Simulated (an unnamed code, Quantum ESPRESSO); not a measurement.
# AlN (001), zinc blende: a film clamped to its substrate

A thin film takes the in-plane lattice of its substrate and is free along the normal. How do the free axis and the stress follow the misfit? The strained cell has c along the film normal; unstrained it is a = 3.0743 Å, b = 3.0743 Å, c = 4.3478 Å, α = 90.00°, β = 90.00°, γ = 90.00°, with 4 atoms.

Calculated with Quantum ESPRESSO 7.5, LDA, GBRV 1.5 ultrasoft potentials, cutoff 680 eV, Fermi–Dirac smearing 0.02 eV, k-mesh 9×9×6, no spin polarisation, no spin-orbit coupling.

Relaxed positions at 0 %:

```
atom       x       y       z
  Al  0.0000  0.0000  0.0000
  Al  0.5000  0.5000  0.5000
   N  0.5000  0.0000  0.7500
   N  0.0000  0.5000  0.2500
```

| ε∥ (%) | a (Å) | c (Å) | ε⊥ (%) | σ (GPa, tension positive) |
| --- | --- | --- | --- | --- |
| −3 | 2.9821 | 4.4825 | 3.098 | −9.75 |
| −2 | 3.0128 | 4.4397 | 2.114 | −6.21 |
| 0 | 3.0743 | 4.3478 | 0.000 | 0.00 |
| 1 | 3.1051 | 4.2984 | −1.135 | 2.69 |
| 2 | 3.1358 | 4.2461 | −2.339 | 5.13 |
| 3 | 3.1666 | 4.1910 | −3.606 | 7.33 |

**Question.** A film of this kind shows the reflection with d = c/4 at 2θ = 89.029° (Cu Kα1, λ = 1.5406 Å). What are its in-plane strain and stress?

Least squares with y = y0 + y1 ε + y2 ε² (ε in %) gives ε⊥ = 0.004 + (−1.1158) ε + (−0.0287) ε² and σ = −0.01 + (2.843) ε + (−0.134) ε² GPa. The linear terms put the ratio of free to applied strain at −1.116 and the biaxial modulus at 284 GPa.

Bragg's law gives c = 4λ/(2 sin θ) = 4.3949 Å, so ε⊥ = 1.083 %. Solving the quadratic for the root near zero gives ε∥ = −0.99 % and σ = −2.96 GPa. The run was made at −1 % and its stress is −2.96 GPa.

For a cubic crystal strained in (001), ε⊥/ε∥ = −R with R = 2C12/C11, the modulus is C11 + C12 − 2C12²/C11 = C11(1 + R/2 − R²/2), so C11 = 304 GPa and C12 = 170 GPa.

The negative ε² term means that the crystal stiffens in compression and softens in tension.

The same fit over all rows at other levels or in other programs gives the strain ratio = −1.109 with PBEsol (Quantum ESPRESSO, GBRV), −1.103 with PBEsol (Quantum ESPRESSO, PseudoDojo) and −1.107 with PBEsol (unnamed code).

Measured cost of this study's runs, whether or not they are used above (AlN), on shared hosts:

| program | run | level | atoms | k-mesh | cutoff | hardware | runs | wall time |
| --- | --- | --- | --- | --- | --- | --- | --- | --- |
| unnamed code | cell relaxation | PBEsol | 2 | 11×11×11 | 600 eV | 8 threads of Arm Neoverse N1 | 1 | 2.4 s |
| unnamed code | cell relaxation and bands | PBEsol | 4 | 9×9×6 | 600 eV | 8 threads of Arm Neoverse N1 | 7 | 4.8 to 7.2 s each |

[Logs are printed without paths, hosts, clocks, repeated set-up lines and the standing remarks that a program may print on its own settings, such as how far it seeks lower states.]
